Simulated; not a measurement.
```
! title: Simulated STM of Al(210)
! method: plane-wave DFT, PBE-D3(BJ), built-in PAW; Tersoff-Hamann images (and 1 further level or step)
! program: unnamed code
! settings of one run: cutoff 420 eV, 16×14×1 k-mesh, Fermi-Dirac occupations, smearing width 0.05 eV, surface Al(210), biases (-0.1, -0.5, -1, 0.1, 0.5, 1) V, heights (3, 5) Å
! cost: 4 runs, 5.1 min in all on 2 threads of Arm Neoverse V1, shared host (the runs of this entry)
! notes: The program’s warnings: xc potential rough in thin density. Windows of 0.1 eV or less hold few states of the mesh, so their images are sensitive to sampling. The in-plane cell was held at the value typed in, not relaxed.
! work function: 4.24 eV
! filled states, sample bias -0.1 V, setpoint the mean density at 3 Å: corrugation 0.63 Å, highest over Al
! filled states, sample bias -0.1 V, setpoint the mean density at 5 Å: corrugation 0.27 Å, highest over Al
! filled states, sample bias -0.5 V, setpoint the mean density at 3 Å: corrugation 0.70 Å, highest over Al
! filled states, sample bias -0.5 V, setpoint the mean density at 5 Å: corrugation 0.25 Å, highest over Al
! filled states, sample bias -1 V, setpoint the mean density at 3 Å: corrugation 0.72 Å, highest over Al
! filled states, sample bias -1 V, setpoint the mean density at 5 Å: corrugation 0.25 Å, highest over Al
! empty states, sample bias +0.1 V, setpoint the mean density at 3 Å: corrugation 0.64 Å, highest over Al
! empty states, sample bias +0.1 V, setpoint the mean density at 5 Å: corrugation 0.25 Å, highest over Al
! empty states, sample bias +0.5 V, setpoint the mean density at 3 Å: corrugation 0.91 Å, highest over Al
! empty states, sample bias +0.5 V, setpoint the mean density at 5 Å: corrugation 0.36 Å, highest over Al
! empty states, sample bias +1 V, setpoint the mean density at 3 Å: corrugation 0.77 Å, highest over Al
! empty states, sample bias +1 V, setpoint the mean density at 5 Å: corrugation 0.31 Å, highest over Al
CELL_PARAMETERS angstrom
4.05000 0.00000 0.00000
-2.02500 4.52804 0.00000
0.00000 0.00000 25.15047
ATOMIC_POSITIONS crystal
Al 0.10000 0.20000 0.33797
Al 0.80000 0.60000 0.37397
Al 0.50000 0.00000 0.40998
Al 0.19624 0.39177 0.44479
Al 0.89055 0.77890 0.48049
Al 0.58661 0.17060 0.51611
Al 0.27906 0.55435 0.55001
Al 0.97966 0.95398 0.58623
Al 0.67397 0.34245 0.62594
Al 0.37202 0.73560 0.65321
```

[Logs are printed without paths, hosts, clocks, repeated set-up lines and the standing remarks that a program may print on its own settings, such as how far it seeks lower states.]

[Hosts, paths, dates, database ids (printed as entryN), source tags and the programs' standing remarks are cut or masked in the printed files.]
